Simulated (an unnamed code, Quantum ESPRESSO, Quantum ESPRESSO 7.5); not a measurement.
# honeycomb SiGe, 1 layer: simulated STM images

Wanted: constant-height and constant-current maps of honeycomb SiGe, 1 layer.

Calculated with Quantum ESPRESSO 7.5; plane-wave DFT, PBE, GBRV ultrasoft pseudopotentials (geometry and cross-check by the unnamed code with PAW datasets; geometry under PBE).

### 1. The starting structure

The cell holds 2 atoms: 1 Ge and 1 Si. Cell: a = 3.950 Å, b = 3.950 Å, c = 16.580 Å, α = 90.0°, β = 90.0°, γ = 120.0°. It derives from SiGe. Vacuum lies along c.

This sheet is a model structure: its symmetry is held, and its stability is not tested here.

### 2. Geometry from the unnamed code

The geometry comes first, from a plane-wave PAW code, so that the later runs on this slab share one structure.

input.yaml reads:

```yaml
crystal:
  lattice:
    - [3.95, 0.0, 0.0]
    - [-1.975, 3.4208003449, 0.0]
    - [0.0, 0.0, 16.58]
  atoms:
    - { symbol: Ge, position: [0.6666666667, 0.3333333333, 0.482509047] }
    - { symbol: Si, position: [0.3333333333, 0.6666666667, 0.517490953] }
kpoints:
  mp_grid: { grid: [12, 12, 1] }
hamiltonian:
  xc: pbe
scf:
  occupations: { method: fermi_dirac, width: 0.05 }
  convergence: { dr2_threshold: 1.0e-08 }
relax:
  f_tol: 0.02
output:
  write_potential: true
  write_density: true
  volumetric_format: npy
```

Command:

```sh
$ dft run input.yaml --threads 2 --pin off --max-ram 4096MiB --backend cpu --events-out ev --progress --plain --runs-dir out
```

Numbers of over 12 decimals in the logs are rounded to 6 here.

The log of the run:

```text
Engine: dft, aarch64-unknown-linux-gnu
Pseudopotentials: kind: paw
Pseudopotential: Ge, paw, valence charge 14, recommended cutoff 420 eV (normal), Ge.paw
Pseudopotential: Si, paw, valence charge 4, recommended cutoff 420 eV (normal), Si.paw
Functional definition: PBE
  parameter kappa = 0.804
  parameter beta = 0.066725
  exchange = pbe_x(kappa = kappa, mu = beta*pi^2/3)
  correlation = pbe_c(beta = beta)
Crystal: 2 atoms, lattice volume = 224.032 Å³
Basis set: ecut = 420 eV, 4423 PW (Γ), exchange–correlation on 54×54×240 points (8 copies of the dense FFT grid, shifted against one another)
Bands: 13, of which v1, the nominal top of the filled ones, is band 9 counted from 1 (8 counted from 0)
Symmetry: 6 space group operations
Space group: P3m1 (ITA 156), of the structure as read, at distance tolerance 6.1e-5 Å
k-points: 19 of 144 (time reversal used)
Non-local potential: Ge, projectors of the file, l = 0: 2, l = 1: 2, l = 2: 3, l = 3: 1
Non-local potential: Si, projectors of the file, l = 0: 2, l = 1: 2, l = 2: 2
PAW form: soft (Blöchl's): semilocal exchange-correlation on the pseudo side does not see the compensation charge
PAW one-centre angular grid: Ge, 590 points (default); XC on 64 Gauss nodes
PAW one-centre angular grid: Si, 110 points (default); XC on 64 Gauss nodes
Initial density: superposition of atomic densities (neutral atoms: chi_scale 0, normalization atom), corrected by the library's trained network
Initial wavefunctions: pseudopotential atomic-orbital guess
Functional: x = pbe(κ = 0.804, μ = 0.219515), c = pbe(β = 0.066725)
SCF iter   1: F=—  HF=-4929.618035 eV  |F-HF|=—  |Δ(HF+E_count)|=         —  Δρ=9.02e-4  dr2=2.58e-3  ethr=1.77e-3  ⟨swp⟩=6.7  Hψ=1710  notcnv=0
preconditioner: auto → LDOS  [metal: Δε(μ)=0.000 eV  Ē_g=8.455 eV  σ=0.050 eV  W_gap=0.00  n_scr=8 (ndim 8)  ℏωp=7.0 eV  f_vac=0.711  D(μ)=0.28/eV (n_scr^D=2)  β→1.0]
SCF iter   2: F=—  HF=-4929.619783 eV  |F-HF|=—  |Δ(HF+E_count)|=   1.75e-3  Δρ=4.34e-4  dr2=2.59e-4  ethr=1.43e-5  ⟨swp⟩=2.2  Hψ=645  notcnv=0
SCF iter   3: F=—  HF=-4929.619700 eV  |F-HF|=—  |Δ(HF+E_count)|=   8.31e-5  Δρ=1.41e-4  dr2=7.08e-5  ethr=1.44e-6  ⟨swp⟩=2.0  Hψ=439  notcnv=0
SCF iter   4: F=—  HF=-4929.619646 eV  |F-HF|=—  |Δ(HF+E_count)|=   5.48e-5  Δρ=3.82e-5  dr2=7.89e-6  ethr=3.93e-7  ⟨swp⟩=2.0  Hψ=419  notcnv=0
SCF iter   5: F=—  HF=-4929.619651 eV  |F-HF|=—  |Δ(HF+E_count)|=   5.74e-6  Δρ=7.88e-6  dr2=3.42e-7  ethr=4.39e-8  ⟨swp⟩=2.2  Hψ=303  notcnv=0
SCF iter   6: F=—  HF=-4929.619651 eV  |F-HF|=—  |Δ(HF+E_count)|=   1.95e-7  Δρ=2.90e-6  dr2=3.02e-8  ethr=1.90e-9  ⟨swp⟩=2.9  Hψ=433  notcnv=0
SCF iter   7: F=-4929.619651 eV  HF=-4929.619651 eV  |F-HF|=8.34e-9  |Δ(HF+E_count)|=   1.84e-8  Δρ=9.29e-7  dr2=1.69e-9  ethr=5.56e-11  ⟨swp⟩=9.0  Hψ=1391  notcnv=0
SCF 1 converged in 7 iterations: F = -4929.619651 eV  dr2 = 1.69e-9
  greatest PAW one-centre occupation: 0.998 electrons in one spin orbital (limit 2), on the Ge atom at site 0 (counted from 0), in its partial waves of l = 2
relax step   1: F+E_penalty+E_count = -4929.61965147 eV  Δ(F+E_penalty+E_count) = +0.000e0 eV  max|allowed force component| = 1.545e-2 eV/Å  Δτ_max = 0.0000 Å  (7 SCF iters, accepted)
NSCF: frozen V_eff on 19 k-points
the band table was solved once a step of the walk had ended and its energy, with any forces and stress, was formed, with the checks that follow a solve (2071 applications of the Hamiltonian). They found nothing against the state; the energy, forces and stress were not computed again (output.eigenvalues in the input reference)
SCF converged after 7 iterations
Free energy (F): -4929.619651 eV
Harris-Foulkes:  -4929.619651 eV  (|F-HF|=8.34e-9)
Internal energy: -4929.617720 eV  (E = F + TS)
E sigma→0 (E₀):  -4929.618686 eV
Entropy (-TS):   -0.001931 eV (-0.966 meV/atom)
Fermi energy:    -2.251934 eV
--- Per-component energies (eV) ---
  E_band       = -323.659893
  E_kinetic    = 148.611074
  E_local      = -7255.235707  (includes V_loc(G=0)·N_el)
  E_nonlocal   = 443.931201
  E_hartree    = 3380.815183
  E_xc         = -128.901905
  E_vxc        = -108.700565  (∫ρ·V_xc dr)
  E_paw        = -2531.644523  (= ΣΔE_a)
  E_vpaw       = -313.896011  (= ΣTr[D̂ρ^β])
  E_aug_tail   = 0.000344  (compensation charges beyond the density's cutoff)
  E_ewald      = 1012.806613
  E_smearing   = -0.001931  (= −TS)
  E_closure    = -0.000000  (closes the sum)
  Σ components = -4929.619651   (vs F -4929.619651, Δ=0.00e0)
--- Forces (eV/Å), atoms counted from 1 ---
  atom   1  Ge     0.00000000     0.00000000     0.01545053
  atom   2  Si    -0.00000000     0.00000000    -0.01544500
  max |Σ_I F_I| component: 5.53e-6 eV/Å
--- Band table (eV; the first three rows and the last of 19) ---
  k-point 0: bands = [... 5 lower, -13.4805, -5.4958, -3.1033, -3.1033, -1.1841, 0.1859, 1.2006, 1.2006]
  k-point 1: bands = [... 5 lower, -13.4027, -5.4879, -3.8444, -3.2567, -0.5270, 0.2319, 1.1797, 1.4978]
  k-point 2: bands = [... 5 lower, -13.1713, -5.8008, -4.6355, -3.6090, -0.1809, 0.3069, 1.7805, 2.2682]
  k-point 18: bands = [... 5 lower, -10.7462, -9.8483, -6.3668, -2.2535, -2.2503, 1.9832, 3.7377, 4.2111]
--- Relaxed structure (1 steps of the walk, 1 accepted, 0 SCFs on fresh bases) ---
  F+E_penalty+E_count = -4929.61965147 eV   max|allowed force component| = 1.545e-2 eV/Å
  atoms:
    - { symbol: Ge, position: [0.666667, 0.333333, 0.482509] }
    - { symbol: Si, position: [0.333333, 0.666667, 0.517490953] }
```

It took 3.5 s on 2 threads of Arm Neoverse V2, shared host; peak memory 0.41 GiB.

No atom moved by 0.005 Å in the relaxation.

Read from the output:

| Property | Result |
| --- | --- |
| free energy | -4929.6197 eV |
| energy at zero smearing | -4929.6187 eV |
| smearing term TS | 0.001931 eV |
| Fermi energy | -2.252 eV |
| gap by band count | 0.003204 eV |
| symmetry operations | 6 |

### 3. Self-consistent run

The faces differ, yet the run goes without a dipole correction: the window maps sit close to the surface, but its vacuum levels are no clean work functions.

Level of this step: plane-wave DFT, PBE, GBRV ultrasoft pseudopotentials (Quantum ESPRESSO 7.5).

scf.in reads:

```
&control
  prefix = 'scf'
  outdir = './out'
  pseudo_dir = './pseudo'
  calculation = 'scf'
  tprnfor = .true.
/
&system
  ibrav = 0
  nat = 2
  ntyp = 2
  ecutwfc = 40
  ecutrho = 200
  occupations = 'smearing'
  smearing = 'gaussian'
  degauss = 0.01
/
&electrons
  conv_thr = 1e-07
  mixing_beta = 0.4
  electron_maxstep = 120
  mixing_mode = 'local-TF'
/
ATOMIC_SPECIES
  Ge  72.6300  ge_pbe_v1.4.uspp.F.UPF
  Si  28.0850  si_pbe_v1.uspp.F.UPF
CELL_PARAMETERS angstrom
  3.94999999997198 0.00000000000000 0.00000000000000
  -1.97499999998599 3.42080034492427 0.00000000000000
  0.00000000000000 0.00000000000000 16.58000000000000
ATOMIC_POSITIONS crystal
  Ge  0.666666666667 0.333333333333 0.482509047000
  Si  0.333333333333 0.666666666667 0.517490953000
K_POINTS automatic
  12 12 1 0 0 0
```

Command:

```sh
$ OMP_NUM_THREADS=1 mpirun -n 2 pw.x -nk 2 -in scf.in > scf.out
```

The log of the run:

```text
Program PWSCF v.7.5 starts
[citation notice left out]

     Parallel version (MPI & OpenMP), running on       2 processor cores
     Number of MPI processes:                 2
     Threads/MPI process:                     1

     MPI processes distributed on     1 nodes
[...]
Current dimensions of program PWSCF are:
     Max number of different atomic species (ntypx) = 10
     Max number of k-points (npk) =  40000
     Max angular momentum in pseudopotentials (lmaxx) =  4
     Message from routine setup:
     using ibrav=0 with symmetry is DISCOURAGED, use correct ibrav instead

     K-points division:     npool     =       2
     Subspace diagonalization in iterative solution of the eigenvalue problem:
     a serial algorithm will be used

     G-vector sticks info
     --------------------
     sticks:   dense  smooth     PW     G-vecs:    dense   smooth      PW
     Sum         769     613    187                72189    51499    8355

     Using Slab Decomposition

     bravais-lattice index     =            0
     lattice parameter (alat)  =       7.4644  a.u.
     unit-cell volume          =    1511.8404 (a.u.)^3
     number of atoms/cell      =            2
     number of atomic types    =            2
     number of electrons       =        18.00
     number of Kohn-Sham states=           13
     kinetic-energy cutoff     =      40.0000  Ry
     charge density cutoff     =     200.0000  Ry
     scf convergence threshold =      1.0E-07
     mixing beta               =       0.4000
     number of iterations used =            8  local-TF  mixing
     Exchange-correlation= SLA  PW   PBE  PBE
                           (   1   4   3   4   0   0   0)

     celldm(1)=   7.464418  celldm(2)=   0.000000  celldm(3)=   0.000000
     celldm(4)=   0.000000  celldm(5)=   0.000000  celldm(6)=   0.000000

     crystal axes: (cart. coord. in units of alat)
               a(1) = (   1.000000   0.000000   0.000000 )
               a(2) = (  -0.500000   0.866025   0.000000 )
               a(3) = (   0.000000   0.000000   4.197468 )

     reciprocal axes: (cart. coord. in units 2 pi/alat)
               b(1) = (  1.000000  0.577350 -0.000000 )
               b(2) = (  0.000000  1.154701  0.000000 )
               b(3) = (  0.000000 -0.000000  0.238239 )

     PseudoPot. # 1 for Ge read from file:
     ./pseudo/ge_pbe_v1.4.uspp.F.UPF
     Pseudo is Ultrasoft + core correction, Zval = 14.0
     Generated by new atomic code, or converted to UPF format
     Using radial grid of  873 points,  6 beta functions with:
                l(1) =   0
                l(2) =   0
                l(3) =   1
                l(4) =   1
                l(5) =   2
                l(6) =   2
     Q(r) pseudized with  8 coefficients,  rinner =    1.400   1.400   1.400
                                                       1.400   1.400

     PseudoPot. # 2 for Si read from file:
     ./pseudo/si_pbe_v1.uspp.F.UPF
     Pseudo is Ultrasoft + core correction, Zval =  4.0
     Generated by new atomic code, or converted to UPF format
     Using radial grid of  899 points,  6 beta functions with:
                l(1) =   0
                l(2) =   0
                l(3) =   1
                l(4) =   1
                l(5) =   2
                l(6) =   2
     Q(r) pseudized with  8 coefficients,  rinner =    0.900   0.900   0.900
                                                       0.900   0.900

     atomic species   valence    mass     pseudopotential
     Ge               14.00    72.63000     Ge( 1.00)
     Si                4.00    28.08500     Si( 1.00)

      6 Sym. Ops. (no inversion) found

   Cartesian axes

     site n.     atom                  positions (alat units)
         1        Ge     tau(   1) = (   0.5000000   0.2886751   2.0253165  )
         2        Si     tau(   2) = (  -0.0000000   0.5773503   2.1721519  )

     number of k points=    19  Gaussian smearing, width (Ry)=  0.0100
                       cart. coord. in units 2pi/alat
        k(    1) = (   0.0000000   0.0000000   0.0000000), wk =   0.0138889
        k(    2) = (   0.0000000   0.0962250   0.0000000), wk =   0.0833333
        k(    3) = (   0.0000000   0.1924501   0.0000000), wk =   0.0833333
        k(    4) = (   0.0000000   0.2886751   0.0000000), wk =   0.0833333
        k(    5) = (   0.0000000   0.3849002   0.0000000), wk =   0.0833333
        k(    6) = (   0.0000000   0.4811252   0.0000000), wk =   0.0833333
        k(    7) = (   0.0000000  -0.5773503   0.0000000), wk =   0.0416667
        k(    8) = (   0.0833333   0.1443376   0.0000000), wk =   0.0833333
        k(    9) = (   0.0833333   0.2405626   0.0000000), wk =   0.1666667
        k(   10) = (   0.0833333   0.3367877   0.0000000), wk =   0.1666667
[...]
k(   19) = (   0.3333333   0.5773503   0.0000000), wk =   0.0277778

     Dense  grid:    72189 G-vectors     FFT dimensions: (  36,  36, 144)

     Smooth grid:    51499 G-vectors     FFT dimensions: (  32,  32, 128)

     Initial potential from superposition of free atoms

     starting charge      17.9985, renormalised to      18.0000

     negative rho (up, down):  4.485E-04 0.000E+00
     Starting wfcs are   13 randomized atomic wfcs

     Self-consistent Calculation

     iteration #  1     ecut=    40.00 Ry     beta= 0.40
     Davidson diagonalization with overlap
     ethr =  1.00E-02,  avg # of iterations =  4.2

     Threshold (ethr) on eigenvalues was too large:
     Diagonalizing with lowered threshold

     Davidson diagonalization with overlap
     ethr =  2.54E-04,  avg # of iterations =  2.6

     negative rho (up, down):  3.162E-05 0.000E+00

     total energy              =    -223.16950547 Ry
     estimated scf accuracy    <       0.04881964 Ry

     iteration #  2     ecut=    40.00 Ry     beta= 0.40
[...]
negative rho (up, down):  3.669E-07 0.000E+00

[...]
total energy              =    -223.15980632 Ry
     estimated scf accuracy    <       0.02853407 Ry

     iteration #  3     ecut=    40.00 Ry     beta= 0.40
[...]
total energy              =    -223.16150476 Ry
     estimated scf accuracy    <       0.00303339 Ry

     iteration #  4     ecut=    40.00 Ry     beta= 0.40
[...]
c_bands:  1 eigenvalues not converged
[...]
total energy              =    -223.16095252 Ry
     estimated scf accuracy    <       0.00190778 Ry

     iteration #  5     ecut=    40.00 Ry     beta= 0.40
[...]
c_bands:  1 eigenvalues not converged
[...]
total energy              =    -223.16078902 Ry
     estimated scf accuracy    <       0.00081024 Ry

     iteration #  6     ecut=    40.00 Ry     beta= 0.40
[...]
negative rho (up, down):  1.298E-05 0.000E+00

[...]
total energy              =    -223.16070896 Ry
     estimated scf accuracy    <       0.00032928 Ry

     iteration #  7     ecut=    40.00 Ry     beta= 0.40
[...]
negative rho (up, down):  2.319E-03 0.000E+00

[...]
total energy              =    -223.16079824 Ry
     estimated scf accuracy    <       0.00016908 Ry

     iteration #  8     ecut=    40.00 Ry     beta= 0.40
[...]
negative rho (up, down):  4.486E-04 0.000E+00

[...]
total energy              =    -223.16081769 Ry
     estimated scf accuracy    <       0.00002395 Ry

     iteration #  9     ecut=    40.00 Ry     beta= 0.40
[...]
negative rho (up, down):  5.090E-04 0.000E+00

[...]
total energy              =    -223.16083413 Ry
     estimated scf accuracy    <       0.00000300 Ry

     iteration # 10     ecut=    40.00 Ry     beta= 0.40
[...]
negative rho (up, down):  4.858E-04 0.000E+00

[...]
total energy              =    -223.16083452 Ry
     estimated scf accuracy    <       0.00000069 Ry

     iteration # 11     ecut=    40.00 Ry     beta= 0.40
[...]
negative rho (up, down):  5.150E-04 0.000E+00

[...]
End of self-consistent calculation

          k = 0.0000 0.0000 0.0000 (  6477 PWs)   bands (ev):

   -26.6712 -26.6522 -26.6522 -26.6268 -26.6268 -13.4947  -5.5094  -3.1204
    -3.1204  -1.1979   0.1704   1.1882   1.1882

          k = 0.0000 0.0962 0.0000 (  6475 PWs)   bands (ev):

   -26.6708 -26.6524 -26.6521 -26.6268 -26.6263 -13.4170  -5.5016  -3.8604
    -3.2737  -0.5414   0.2168   1.1670   1.4854

          k = 0.0000 0.1925 0.0000 (  6503 PWs)   bands (ev):

   -26.6698 -26.6530 -26.6518 -26.6270 -26.6251 -13.1856  -5.8157  -4.6497
    -3.6257  -0.1942   0.2927   1.7623   2.3221

          k = 0.0000 0.2887 0.0000 (  6487 PWs)   bands (ev):

   -26.6684 -26.6538 -26.6514 -26.6273 -26.6233 -12.8080  -6.8864  -4.5402
    -4.0094  -0.5134   0.2240   2.1439   2.8127

          k = 0.0000 0.3849 0.0000 (  6467 PWs)   bands (ev):

   -26.6671 -26.6546 -26.6512 -26.6275 -26.6214 -12.3050  -8.0422  -4.3256
    -4.1171  -0.9096  -0.2206   2.3172   3.3990

          k = 0.0000 0.4811 0.0000 (  6437 PWs)   bands (ev):

   -26.6663 -26.6551 -26.6510 -26.6276 -26.6201 -11.7481  -9.0147  -4.5284
    -3.6220  -1.3241  -0.7140   2.8237   4.0675

[...]
the Fermi energy is    -2.2650 ev

!    total energy              =    -223.16083461 Ry
     estimated scf accuracy    <       0.00000009 Ry
     smearing contrib. (-TS)   =      -0.00015672 Ry
     internal energy E=F+TS    =    -223.16067789 Ry

     The total energy is F=E-TS. E is the sum of the following terms:
     one-electron contribution =    -486.66371477 Ry
     hartree contribution      =     251.51233835 Ry
     xc contribution           =     -62.44921448 Ry
     ewald contribution        =      74.43991301 Ry

     convergence has been achieved in  11 iterations

     negative rho (up, down):  5.150E-04 0.000E+00

     Forces acting on atoms (cartesian axes, Ry/au):

     atom    1 type  1   force =     0.00000000    0.00000000    0.00056966
     atom    2 type  2   force =     0.00000000    0.00000000   -0.00056966

     Total force =     0.000806     Total SCF correction =     0.000361
     SCF correction compared to forces is large: reduce conv_thr to get better values

[...]
=------------------------------------------------------------------------------=
   JOB DONE.
=------------------------------------------------------------------------------=
```

This step gave:

| Item | Value |
| --- | --- |
| free energy | -3036.2578 eV |
| energy at zero smearing | -3036.2568 eV |
| Fermi energy | -2.265 eV |

Routines nest. By routine:

```tsv
routine	calls
PWSCF	1
electrons	1
c_bands	12
cegterg	120
h_psi	709
vloc_psi	709
fftw	9644
sum_band	12
newd	12
mix_rho	12
ffts	1138
init_run	1
v_of_rho	12
calbec	869
```

### 4. Potential by pp.x

The electrostatic potential (plot_num = 11) is written and averaged over planes.

pot.in reads:

```
&inputpp
  prefix = 'scf'
  outdir = './out'
  filplot = 'pot.dat'
  plot_num = 11
/
```

Command:

```sh
$ OMP_NUM_THREADS=1 mpirun -n 2 pp.x -in pot.in > pot.out
```

The log of the run:

```text
[banner, memory and clock lines left out]
Program POST-PROC v.7.5 starts

          URL

     ./out/scf.save/

     IMPORTANT: XC functional enforced from input :
     Exchange-correlation= PBE
                           (   1   4   3   4   0   0   0)
     Any further DFT definition will be discarded
     Please, verify this is what you really want

     negative rho (up, down):  5.150E-04 0.000E+00

     Calling punch_plot, plot_num =  11
     Writing data to file  pot.dat
     Message from routine chdens:
     namelist plot not found or invalid, exiting
```

Read from the output:

| Quantity | Value |
| --- | --- |
| slope of the potential above | -0.007938 eV/Å |
| upper vacuum line continued to the top atoms, over the Fermi level | 4.602 eV |
| slope of the potential below | -0.008050 eV/Å |
| lower vacuum line continued to the bottom atoms, over the Fermi level | 4.474 eV |

Electrostatic potential energy of an electron; zero at the Fermi level. Table of potential energy, planar mean by z:

z (Å), potential energy, planar mean (eV) and a bar from the least value:
```
        0        4.5 ##############################
        1        4.5 ##############################
        2        4.5 ##############################
        3        4.5 ##############################
        4        4.5 ##############################
        5        4.5 ##############################
        6        4.3 #############################
        7        2.0 #########################
        8      -10.1 
        9       -5.0 ##########
       10        3.7 ############################
       11        4.5 ##############################
       12        4.6 ##############################
       13        4.6 ##############################
       14        4.6 ##############################
       15        4.6 ##############################
       16        4.5 ##############################
```

A straight line through the vacuum has a slope of 8 meV/Å; the tail of the density may enter that fit.

(Continued in part 2 of 3.)

[Logs are printed without paths, hosts, clocks, repeated set-up lines and the standing remarks that a program may print on its own settings, such as how far it seeks lower states.]

[Hosts, paths, dates, database ids (printed as entryN), source tags and the programs' standing remarks are cut or masked in the printed files.]

[Maps of the electrostatic potential energy from the unnamed code leave out the sawtooth potential of an applied field or a dipole correction, so their vacuum need not be flat; planar profiles and work functions include it.]
